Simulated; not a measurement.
```
! title: TaSi2As4 monolayer in a perpendicular field
! method: plane-wave DFT, PBE-D3(BJ), built-in PAW (set soft_1); PAW set soft_1 (and 1 further level or step)
! program: unnamed code
! settings of one run: cutoff 420 eV, 18×18×1 k-mesh, smearing width 0.02585 eV, 1 layers, stack TaSi2As4 monolayer, PAW set soft 1
! cost: 4 runs, 15 min in all on 4 threads of Intel Xeon at 2.50GHz (Skylake/Cascade Lake), shared host (the runs of this entry)
! notes: The program’s warnings: xc potential rough in thin density. The first relaxation ran with spin and lost its moment, and the later runs have none; other magnetic states were not tried. Spin-orbit coupling is left out, which matters for the bands of elements this heavy. The outer anions sit over the metal atoms, one of several polytypes of such layers and not the lowest for every compound.
! gap without field: none
! work function, upper face: 4.91 eV
! equivalent conductor thickness, atoms held: 12.1 Å
CELL_PARAMETERS angstrom
3.63403 0.00000 0.00000
-1.81701 3.14716 0.00000
0.00000 0.00000 27.95765
ATOMIC_POSITIONS crystal
As 0.00000 0.00000 0.32192
Si 0.33333 0.66667 0.36123
As 0.33333 0.66667 0.44508
Ta 0.00000 0.00000 0.50000
As 0.33333 0.66667 0.55492
Si 0.33333 0.66667 0.63877
As 0.00000 0.00000 0.67808
```

[Logs are printed without paths, hosts, clocks, repeated set-up lines and the standing remarks that a program may print on its own settings, such as how far it seeks lower states.]

[Hosts, paths, dates, database ids (printed as entryN), source tags and the programs' standing remarks are cut or masked in the printed files.]

[Maps of the electrostatic potential energy from the program leave out the sawtooth potential of an applied field or a dipole correction, so their vacuum need not be flat; planar profiles and work functions include it.]
